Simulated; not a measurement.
# The 1T-NiCl2 monolayer under a gate, part 2 of 3

Wanted: Fermi level and gate voltage of the 1T-NiCl2 monolayer as it is charged.

Plane-wave DFT, PBE-D3(BJ), built-in PAW.

So far. Step 2 (Relaxation): The lattice constant a goes from 3.500 to 3.452 Å.

## (3) Gated layer, added electrons 0

The slab is cut off from its images along the normal. A charged sheet stands for each gate, the layer takes the opposite charge, and a barrier ahead of the sheet keeps electrons from leaking to it. The uncharged case sets the zero; a dense mesh is needed because few carriers fill a small part of the zone.

The cell differs from the one that the last finished run ended in (c 34.629 → 34.433 Å).

File input.yaml:

```yaml
crystal:
  lattice:
    - [3.4522872756, 0.0, 0.0]
    - [-1.7261436378, 2.9897684818, 0.0]
    - [0.0, 0.0, 34.4332998495]
  atoms:
    - { symbol: Cl, position: [0.6666666667, 0.3333333333, 0.4617623077], spin: 0.21 }
    - { symbol: Ni, position: [0.0, 0.0, 0.5], spin: 1.47 }
    - { symbol: Cl, position: [0.3333333333, 0.6666666667, 0.5382376923], spin: 0.21 }
  periodic: [true, true, false]
  symmetry: { detect: true }
magnetization:
  spin_polarized: true
kpoints:
  mp_grid: { grid: [36, 36, 1] }
  band_path:
    path: [[0, 0, 0], [0.5, 0, 0], [0.33333333, 0.33333333, 0], [0, 0, 0]]
    npoints: 16
hamiltonian:
  xc: pbe
  dispersion: d3bj
scf:
  occupations: { method: fermi_dirac, width: 0.05 }
  convergence: { dr2_threshold: 1.0e-10 }
output:
  forces: true
  eigenvalues: true
  dos: { projected: true, e_range: [-3, 3], de: 0.01 }
  write_potential: true
  write_density: true
  volumetric_format: npy
  elf: true
external_charges:
  - { charge: 0, barrier: 10, axis: 3, height: 21.033, sigma: 0.25 }
```

Run with:

```
> dft run input.yaml --threads 4 --pin off --max-ram 6144MiB --backend cpu --events-out ev --progress --plain --runs-dir out
```

Numbers of over 12 decimals in the logs are rounded to 6 here.

What it wrote:

```text
[...]
Crystal: 3 atoms, lattice volume = 355.405 Å³
Basis set: ecut = 420 eV, 6871 PW (Γ), exchange–correlation on 48×48×480 points (8 copies of the dense FFT grid, shifted against one another)
Bands: 21, of which v1, the nominal top of the filled ones, is band 16 counted from 1 (15 counted from 0)
Symmetry: 6 space group operations
k-points: 127 of 1296 (time reversal used)
[...]
Starting moments: Σ|m| = 1.89 μB on 3 of 3 sites
[...]
SCF iter  13: F=-8001.151468 eV  HF=-8001.151468 eV  |F-HF|=5.09e-11  |Δ(HF+E_count)|=  8.28e-11  Δρ=2.84e-8 (↑1.84e-8 ↓2.84e-8)  dr2=6.76e-12  dr2_m=1.23e-12  M=2.000 μB ∫|m|=2.072 μB  ethr=1.00e-12  ⟨swp⟩=10.6  Hψ=40699  notcnv=0
SCF 1 converged in 13 iterations: F = -8001.151468 eV  dr2 = 6.76e-12
[...]
NSCF: frozen V_eff on 49 k-points
SCF converged after 13 iterations
Magnetization: 2.0000 μB (17.0000 up, 15.0000 down)
Absolute magnetization: 2.0711 μB (∫|ρ↑−ρ↓|, with the PAW one-centre terms)
[...]
Per-site moments (μB) at R_I (Å): [(0.210766, 0.985377), (1.474493, 0.985377), (0.210679, 0.985377)]
Free energy (F): -8001.151468 eV
[...]
Internal energy: -8001.151467 eV  (E = F + TS)
E sigma→0 (E₀):  -8001.151467 eV
Entropy (-TS):   -0.000001 eV (-0.000 meV/atom)
Fermi energy:    -5.942664 eV
[...]
--- Forces (eV/Å), atoms and charges each counted from 1 ---
  atom   1  Cl    -0.00000000    -0.00000000     0.00266372
  atom   2  Ni    -0.00000000     0.00000000    -0.00548463
  atom   3  Cl     0.00000000     0.00000000    -0.06344172
  external charge   1     0.00000000     0.00000000     0.06626266
  max |Σ_I F_I| component, the external charges' with the atoms': 3.80e-8 eV/Å
--- Band table (eV; the first three rows and the last of 254) ---
  k-point 0 ↑: bands = [... 12 lower, -8.1105, -8.1105, -7.8432, -6.4904, -6.4904, -1.4945, -0.3030, -0.0405, ... 1 higher]
  k-point 1 ↑: bands = [... 12 lower, -8.1300, -8.0796, -7.8133, -6.5142, -6.4964, -1.4641, -0.2703, -0.0214, ... 1 higher]
  k-point 2 ↑: bands = [... 12 lower, -8.1572, -8.0146, -7.7557, -6.5827, -6.5135, -1.3756, -0.1825, 0.0416, ... 1 higher]
  k-point 126 ↓: bands = [... 12 lower, -7.2388, -6.9523, -6.9523, -5.1477, -5.1463, 0.1542, 2.2967, 2.3183, ... 1 higher]
```

The job ended after 69 s (4 threads of Arm Neoverse V2, shared host; peak memory 1.7 GiB).

Reading the cycles: dr2 is the Hartree energy of the density residual (eV), the measure of convergence; HF is the Harris–Foulkes estimate of the energy, which meets the free energy F at convergence.

Numbers from this step:

```yaml
site_moments: 0.2108, 1.474, 0.2107 μB
gap_along_the_path: 1.176 eV
gap_the_smaller_of_path_and_mesh: 1.176 eV
potential_beyond_the_upper_barrier_and_gate_less_the_barrier_from_the_fermi_level: 5.881 eV
```

Running mean over a fixed 2.7 Å (it still follows the layers) of the planar mean; beyond a gate it holds the 10 eV model barrier. Table of electron's electrostatic potential energy less the Fermi level by z:

```
z (Å)  electron's electrostatic potential energy less the Fermi level (eV)
    4                                                                 6.00
    5                                                                 6.00
    6                                                                 6.00
    7                                                                 6.00
    8                                                                 6.00
    9                                                                 6.00
   10                                                                 6.00
   11                                                                 6.00
   12                                                                 6.00
   13                                                                 5.98
   14                                                                 5.20
   15                                                                 1.06
   16                                                                -3.74
   17                                                                -6.59
   18                                                                -5.62
   19                                                               -0.768
   20                                                                 4.80
   21                                                                 10.7
   22                                                                 14.4
   23                                                                 15.9
   24                                                                 15.9
   25                                                                 15.9
   26                                                                 15.9
   27                                                                 15.9
   28                                                                 15.9
   29                                                                 15.9
   30                                                                 15.9
   31                                                                 15.9
```

The density of states has structure finer than the step of the table below, so its rows give means over 0.2 eV, whole bins alone (the curve runs from -3 to 2.62 eV). Peaks (eV: height): total -2.22: 11.0, -1.81: 7.52, -1.33: 11.3, -1.28: 7.94, -1.10: 15.9, -0.98: 14.6, 0.95: 14.1; up -2.22: 5.87, -2.16: 5.01, -1.81: 7.52, -1.75: 6.25, -1.16: 5.86, -0.94: 6.49, -0.76: 4.18; down -1.33: 11.3, -1.28: 7.94, -1.10: 12.9, -1.06: 11.5, -0.98: 11.0, 0.71: 7.02, 0.95: 14.1.

Density of states against energy, zero at the Fermi level of the run, which the smearing sets inside the gap; means over each step; values in states/eV a cell:

```
energy (eV)  total     up    down
       -2.8   2.11  0.744    1.36
       -2.6   2.12   1.01    1.11
       -2.4   2.92   1.75    1.17
       -2.2   5.40   4.12    1.28
       -2.0   3.69   3.51   0.180
       -1.8   5.22   5.22  4.1e-5
       -1.6  0.402  0.402       0
       -1.4   3.74      0    3.74
       -1.2   6.16   2.62    3.55
       -1.0   11.4   3.64    7.81
       -0.8   3.75   3.33   0.422
       -0.6  0.533  0.533       0
       -0.4      0      0       0
       -0.2      0      0       0
        0.0      0      0       0
        0.2      0      0       0
        0.4      0      0       0
        0.6   1.34      0    1.34
        0.8   4.06      0    4.06
        1.0   4.65      0    4.65
        1.2      0      0       0
```

Projected DOS per atom over height of the atomic layer and energy from the Fermi level. Layers: Cl Ni Cl from below.

Ten even steps from '0' (0.0 states/eV) to '9' (7.3 states/eV), each cell a mean:
```
000
000
000
000
000
000
040
030
000
000
000
000
000
131
191
050
000
050
050
121
101
101
```
Columns: height of the atomic layer (Å) from 15.9 to 18.5; rows upwards: energy from the Fermi level (eV) from -2.98 to 2.62.

Projected DOS per atom, spin up over height of the atomic layer and energy from the Fermi level. Layers: Cl Ni Cl from below.

Values in states/eV, 22 rows by 3 columns, each cell a mean:
```
0.00 0.00 0.00
0.00 0.00 0.00
0.00 0.00 0.00
0.00 0.00 0.00
0.00 0.00 0.00
0.00 0.00 0.00
0.00 0.00 0.00
0.00 0.00 0.00
0.00 0.00 0.00
0.00 0.00 0.00
0.00 0.00 0.00
0.00 0.00 0.00
0.12 0.15 0.12
1.06 1.46 1.05
0.98 1.65 0.98
0.05 0.09 0.05
0.11 0.68 0.11
0.52 3.88 0.52
0.20 3.74 0.20
0.23 1.56 0.23
0.42 0.16 0.41
0.28 0.21 0.28
```
Columns: height of the atomic layer (Å) from 15.9 to 18.5; rows upwards: energy from the Fermi level (eV) from -2.98 to 2.62.

Projected DOS per atom, spin down over height of the atomic layer and energy from the Fermi level. Layers: Cl Ni Cl from below.

Ten even steps from '_' (0.00 states/eV) to '@' (5.66 states/eV), each cell a mean:
```
______
______
______
______
______
______
..++..
__==__
______
______
______
______
______
__..__
__@@__
__**__
______
______
______
..__..
______
..__..
```
Columns: height of the atomic layer (Å) from 15.9 to 18.5; rows upwards: energy from the Fermi level (eV) from -2.98 to 2.62.

Deep bands are left out, so band numbers here count from the lowest band kept and differ from the log's. Electronic bands along the path, in eV, zero at the Fermi level of the run, which the smearing sets inside the gap; # counts the bands kept:

```
  point  up #8  up #9  up #10  up #11  down #8  down #9  down #10  down #11
      Γ  -2.17  -1.90   -0.55   -0.55    -1.41    -1.10      1.05      1.05
halfway  -1.84  -1.71   -1.23   -0.76    -1.07    -0.89      0.64      0.95
      M  -2.14  -1.93   -0.83   -0.70    -1.14    -1.06      0.99      1.01
halfway  -2.04  -1.86   -1.02   -0.91    -1.09    -1.04      0.79      0.96
      K  -1.85  -1.85   -1.12   -1.12    -1.01    -1.01      0.80      0.80
halfway  -1.79  -1.75   -1.08   -1.08    -1.01    -0.94      0.73      0.79
      Γ  -2.17  -1.90   -0.55   -0.55    -1.41    -1.10      1.05      1.05
```

Force by atom:

```
atom  x (eV/Å)  y (eV/Å)  z (eV/Å)    size
 Cl1    0.0000    0.0000    0.0027  0.0027
 Ni2    0.0000    0.0000   -0.0055  0.0055
 Cl3    0.0000    0.0000   -0.0634  0.0634
```

Spin density in the ca plane at fractional y = 0.000, with atoms of Ni within 0.2 Å of it.

Values in e/Å³, 5 rows by 16 columns, each cell a mean:
```
0.0 0.0 0.0 0.0 0.0 0.0 0.0 0.0 0.7 0.4 0.0 0.0 0.0 0.0 0.0 0.0
0.0 0.0 0.0 0.0 0.0 0.0 0.0 0.0 0.0 0.0 0.0 0.0 0.0 0.0 0.0 0.0
0.0 0.0 0.0 0.0 0.0 0.0 0.0 0.0 0.0 0.0 0.0 0.0 0.0 0.0 0.0 0.0
0.0 0.0 0.0 0.0 0.0 0.0 0.0 0.0 0.0 0.0 0.0 0.0 0.0 0.0 0.0 0.0
0.0 0.0 0.0 0.0 0.0 0.0 0.0 0.0 1.3 0.6 0.0 0.0 0.0 0.0 0.0 0.0
```
Columns run along c (16.0 Å, from fractional 0.25 to 0.71 of the cell), rows up along a (3.5 Å). Atoms in or near the plane, at fractional coordinates: Ni at (0.50, 0.00).

ELF in the ca plane at fractional y = 0.000, with atoms of Ni within 0.2 Å of it. It is the smooth field of the valence electrons, not physical close to the nuclei.

Ten even steps from '0' (0.00) to '9' (0.78), each cell a mean:
```
00000000000000000000113564211000000000000000
00000000000000000012221232122210000000000000
00000000000000001246763111367642000000000000
00000000000000002579996213799974200000000000
00000000000000002589997213799985200000000000
00000000000000001368985212589863100000000000
00000000000000000124532121245421000000000000
00000000000000000001112353211000000000000000
00000000000000000000113685310000000000000000
```
Columns run along c (16.0 Å, from fractional 0.25 to 0.71 of the cell), rows up along a (3.5 Å). Atoms in or near the plane, at fractional coordinates: Ni at (0.50, 0.00).

Electrostatic potential energy in the ca plane at fractional y = 0.000, with atoms of Ni within 0.2 Å of it. With pseudopotentials it is smooth inside the atoms' cores, unlike the true potential.

Ten even steps from '0' (-32 eV) to '9' (10 eV), each cell a mean:
```
77777777777777777777651000267777778999999999
77777777777777777777764101467777778999999999
77777777777777777777666555666777778999999999
77777777777777777776666666666677778999999999
77777777777777777776556666655677778999999999
77777777777777777776666666666677778999999999
77777777777777777777665324566777778999999999
77777777777777777777762000367777778999999999
77777777777777777777651000157777778999999999
```
Columns run along c (16.0 Å, from fractional 0.25 to 0.71 of the cell; values clipped at the 3rd and 97th percentile), rows up along a (3.5 Å). Atoms in or near the plane, at fractional coordinates: Ni at (0.50, 0.00).

The gap, the smaller of path and mesh, is 1.176 eV.

## (4) Gated layer, added electrons 3×10¹³ per cm²

input.yaml, the sections that differ from step 3:

```yaml
total_charge: -0.030965
kpoints:
  mp_grid: { grid: [36, 36, 1] }
output:
  forces: true
  eigenvalues: true
  write_potential: true
  write_density: true
  volumetric_format: npy
external_charges:
  - { charge: 0, barrier: 10, axis: 3, height: 21.033, sigma: 0.25 }
  - { charge: 0.030965, axis: 3, height: 22.533, sigma: 0.33 }
# crystal, magnetization, hamiltonian, scf: as in step 3
```

What it wrote:

```text
[...]
Crystal: 3 atoms, lattice volume = 355.405 Å³
Basis set: ecut = 420 eV, 6871 PW (Γ), exchange–correlation on 48×48×480 points (8 copies of the dense FFT grid, shifted against one another)
Bands: 21, of which v1, the nominal top of the filled ones, is band 16 counted from 1 (15 counted from 0)
Symmetry: 6 space group operations
k-points: 127 of 1296 (time reversal used)
[...]
Starting moments: Σ|m| = 1.89 μB on 3 of 3 sites
[...]
SCF iter  13: F=-8001.292263 eV  HF=-8001.292263 eV  |F-HF|=3.73e-11  |Δ(HF+E_count)|=  2.36e-10  Δρ=4.60e-8 (↑1.53e-8 ↓4.60e-8)  dr2=8.78e-12  dr2_m=2.03e-12  M=1.969 μB ∫|m|=2.040 μB  ethr=1.00e-12  ⟨swp⟩=7.0  Hψ=30800  notcnv=0
SCF 1 converged in 13 iterations: F = -8001.292263 eV  dr2 = 8.78e-12
[...]
SCF converged after 13 iterations
an eigenvalue changed by more than its tolerance at an iteration that met the thresholds in force, so the SCF went on 1 time: the last check found none over its tolerance
Magnetization: 1.9690 μB (17.0000 up, 15.0310 down)
Absolute magnetization: 2.0392 μB (∫|ρ↑−ρ↓|, with the PAW one-centre terms)
[...]
Per-site moments (μB) at R_I (Å): [(0.208330, 0.985377), (1.461465, 0.985377), (0.198349, 0.985377)]
Free energy (F): -8001.292263 eV
[...]
Internal energy: -8001.286037 eV  (E = F + TS)
E sigma→0 (E₀):  -8001.289150 eV
Entropy (-TS):   -0.006226 eV (-2.075 meV/atom)
Fermi energy:    -4.514875 eV
[...]
--- Forces (eV/Å), atoms and charges each counted from 1 ---
  atom   1  Cl    -0.00000000    -0.00000000     0.00996109
  atom   2  Ni    -0.00000000     0.00000000    -0.07704248
  atom   3  Cl     0.00000000     0.00000000    -0.00063104
  external charge   1     0.00000000     0.00000000     0.07611521
  external charge   2     0.00000000     0.00000000    -0.00840266
  max |Σ_I F_I| component, the external charges' with the atoms': 1.29e-7 eV/Å
--- Band table (eV; the first three rows and the last of 254) ---
  k-point 0 ↑: bands = [... 12 lower, -7.2532, -7.2532, -6.9322, -5.5995, -5.5995, -0.6700, 0.5247, 0.8497, ... 1 higher]
  k-point 1 ↑: bands = [... 12 lower, -7.2571, -7.2131, -6.9066, -5.6232, -5.6055, -0.6391, 0.5575, 0.8684, ... 1 higher]
  k-point 2 ↑: bands = [... 12 lower, -7.2637, -7.1378, -6.8534, -5.6914, -5.6226, -0.5491, 0.6470, 0.9287, ... 1 higher]
  k-point 126 ↓: bands = [... 12 lower, -6.3270, -6.0448, -6.0415, -4.2626, -4.2573, 0.9979, 3.0968, 3.1408, ... 1 higher]
```

Elapsed: 70 s, on 4 threads; peak memory 1.7 GiB.

Numbers from this step:

```yaml
energy_at_zero_smearing: -8001.2891 eV
total_moment: 1.969 μB
site_moments: 0.2083, 1.461, 0.1983 μB
potential_beyond_the_upper_barrier_and_gate_less_the_barrier_from_the_fermi_level: 3.553 eV
```

Force by atom:

```
atom  x (eV/Å)  y (eV/Å)  z (eV/Å)    size
 Cl1    0.0000    0.0000    0.0100  0.0100
 Ni2    0.0000    0.0000   -0.0770  0.0770
 Cl3    0.0000    0.0000   -0.0006  0.0006
```

Against the uncharged case this takes +2.33 V.

## (5) Gated layer, added electrons -3×10¹³ per cm²

Changes to input.yaml since step 4:

```diff
@@ -13,3 +13,3 @@
   spin_polarized: true
-total_charge: -0.030965
+total_charge: 0.030965
 kpoints:
@@ -30,2 +30,2 @@
   - { charge: 0, barrier: 10, axis: 3, height: 21.033, sigma: 0.25 }
-  - { charge: 0.030965, axis: 3, height: 22.533, sigma: 0.33 }
+  - { charge: -0.030965, axis: 3, height: 22.533, sigma: 0.33 }
```

What it wrote:

```text
[...]
Crystal: 3 atoms, lattice volume = 355.405 Å³
Basis set: ecut = 420 eV, 6871 PW (Γ), exchange–correlation on 48×48×480 points (8 copies of the dense FFT grid, shifted against one another)
Bands: 21, of which v1, the nominal top of the filled ones, is band 16 counted from 1 (15 counted from 0)
Symmetry: 6 space group operations
k-points: 127 of 1296 (time reversal used)
[...]
k-point 0 ↑: bands = [... 12 lower, -8.9748, -8.9748, -8.7178, -7.3575, -7.3575, -2.3354, -1.1361, -0.9362, ... 1 higher]
  k-point 1 ↑: bands = [... 12 lower, -8.9979, -8.9461, -8.6868, -7.3812, -7.3634, -2.3055, -1.1042, -0.9160, ... 1 higher]
  k-point 2 ↑: bands = [... 12 lower, -9.0306, -8.8841, -8.6281, -7.4494, -7.3804, -2.2185, -1.0214, -0.8474, ... 1 higher]
  k-point 126 ↓: bands = [... 12 lower, -8.1324, -7.8490, -7.8451, -6.0451, -6.0429, -0.7007, 1.4385, 1.5161, ... 1 higher]
[key lines of the parts left out:]
SCF converged after 13 iterations
Magnetization: 1.9696 μB (16.9693 up, 14.9997 down)
Free energy (F): -8000.928132 eV
Fermi energy:    -7.364387 eV
```

It took 66 s on 4 threads; peak memory 1.7 GiB; 4.3 min of CPU time.

Against the uncharged case this takes -2.33 V.

## (6) Gated layer, added electrons 8×10¹³ per cm²

Changes to input.yaml since step 5:

```diff
@@ -13,3 +13,3 @@
   spin_polarized: true
-total_charge: 0.030965
+total_charge: -0.082572
 kpoints:
@@ -30,2 +30,2 @@
   - { charge: 0, barrier: 10, axis: 3, height: 21.033, sigma: 0.25 }
-  - { charge: -0.030965, axis: 3, height: 22.533, sigma: 0.33 }
+  - { charge: 0.082572, axis: 3, height: 22.533, sigma: 0.33 }
```

What it wrote:

```text
[...]
Crystal: 3 atoms, lattice volume = 355.405 Å³
Basis set: ecut = 420 eV, 6871 PW (Γ), exchange–correlation on 48×48×480 points (8 copies of the dense FFT grid, shifted against one another)
Bands: 21, of which v1, the nominal top of the filled ones, is band 16 counted from 1 (15 counted from 0)
Symmetry: 6 space group operations
k-points: 127 of 1296 (time reversal used)
[...]
k-point 0 ↑: bands = [... 12 lower, -5.8453, -5.8453, -5.4261, -4.1277, -4.1277, 0.6367, 1.8856, 2.3064, ... 1 higher]
  k-point 1 ↑: bands = [... 12 lower, -5.8099, -5.7778, -5.4060, -4.1513, -4.1337, 0.6682, 1.9174, 2.3252, ... 1 higher]
  k-point 2 ↑: bands = [... 12 lower, -5.7838, -5.6856, -5.3603, -4.2189, -4.1510, 0.7599, 2.0050, 2.3847, ... 1 higher]
  k-point 126 ↓: bands = [... 12 lower, -4.8223, -4.5470, -4.5389, -2.8041, -2.7912, 2.3770, 4.3302, 4.5101, ... 1 higher]
[key lines of the parts left out:]
SCF converged after 14 iterations
Magnetization: 1.9174 μB (17.0000 up, 15.0826 down)
Free energy (F): -8001.407426 eV
Fermi energy:    -3.000247 eV
```

Wall time 71 s (4 threads); peak memory 1.7 GiB.

Against the uncharged case this takes +5.33 V.

## (7) Gated layer, added electrons -8×10¹³ per cm²

Changes to input.yaml since step 6:

```diff
@@ -13,3 +13,3 @@
   spin_polarized: true
-total_charge: -0.082572
+total_charge: 0.082572
 kpoints:
@@ -30,2 +30,2 @@
   - { charge: 0, barrier: 10, axis: 3, height: 21.033, sigma: 0.25 }
-  - { charge: 0.082572, axis: 3, height: 22.533, sigma: 0.33 }
+  - { charge: -0.082572, axis: 3, height: 22.533, sigma: 0.33 }
```

What it wrote:

```text
[...]
Crystal: 3 atoms, lattice volume = 355.405 Å³
Basis set: ecut = 420 eV, 6871 PW (Γ), exchange–correlation on 48×48×480 points (8 copies of the dense FFT grid, shifted against one another)
Bands: 21, of which v1, the nominal top of the filled ones, is band 16 counted from 1 (15 counted from 0)
Symmetry: 6 space group operations
k-points: 127 of 1296 (time reversal used)
[...]
k-point 0 ↑: bands = [... 12 lower, -10.4309, -10.4309, -10.1835, -8.8130, -8.8130, -3.7702, -2.5417, -2.4368, ... 1 higher]
  k-point 1 ↑: bands = [... 12 lower, -10.4579, -10.4048, -10.1514, -8.8365, -8.8188, -3.7410, -2.5146, -2.4118, ... 1 higher]
  k-point 2 ↑: bands = [... 12 lower, -10.4970, -10.3468, -10.0919, -8.9042, -8.8356, -3.6563, -2.4520, -2.3224, ... 1 higher]
  k-point 126 ↓: bands = [... 12 lower, -9.6326, -9.3538, -9.3426, -7.5541, -7.5474, -2.1437, -0.0130, 0.1415, ... 1 higher]
[key lines of the parts left out:]
SCF converged after 14 iterations
Magnetization: 1.9184 μB (16.9179 up, 14.9995 down)
Free energy (F): -8000.435451 eV
Fermi energy:    -8.889875 eV
```

Run time: 84 s. Hardware: 4 threads; peak memory 1.7 GiB; 5.5 min of CPU time.

Against the uncharged case this takes -5.37 V.

(Continued in part 3 of 3.)

[Logs are printed without paths, hosts, clocks, repeated set-up lines and the standing remarks that a program may print on its own settings, such as how far it seeks lower states.]

[Hosts, paths, dates, database ids (printed as entryN), source tags and the programs' standing remarks are cut or masked in the printed files.]

[Maps of the electrostatic potential energy from the program leave out the sawtooth potential of an applied field or a dipole correction, so their vacuum need not be flat; planar profiles and work functions include it.]

[The density of states shown here was stored with 400 of the rows of the run's finer table, so its peaks can read low, often by over a quarter, or be missed, and its means over a window can be off by a tenth or more.]
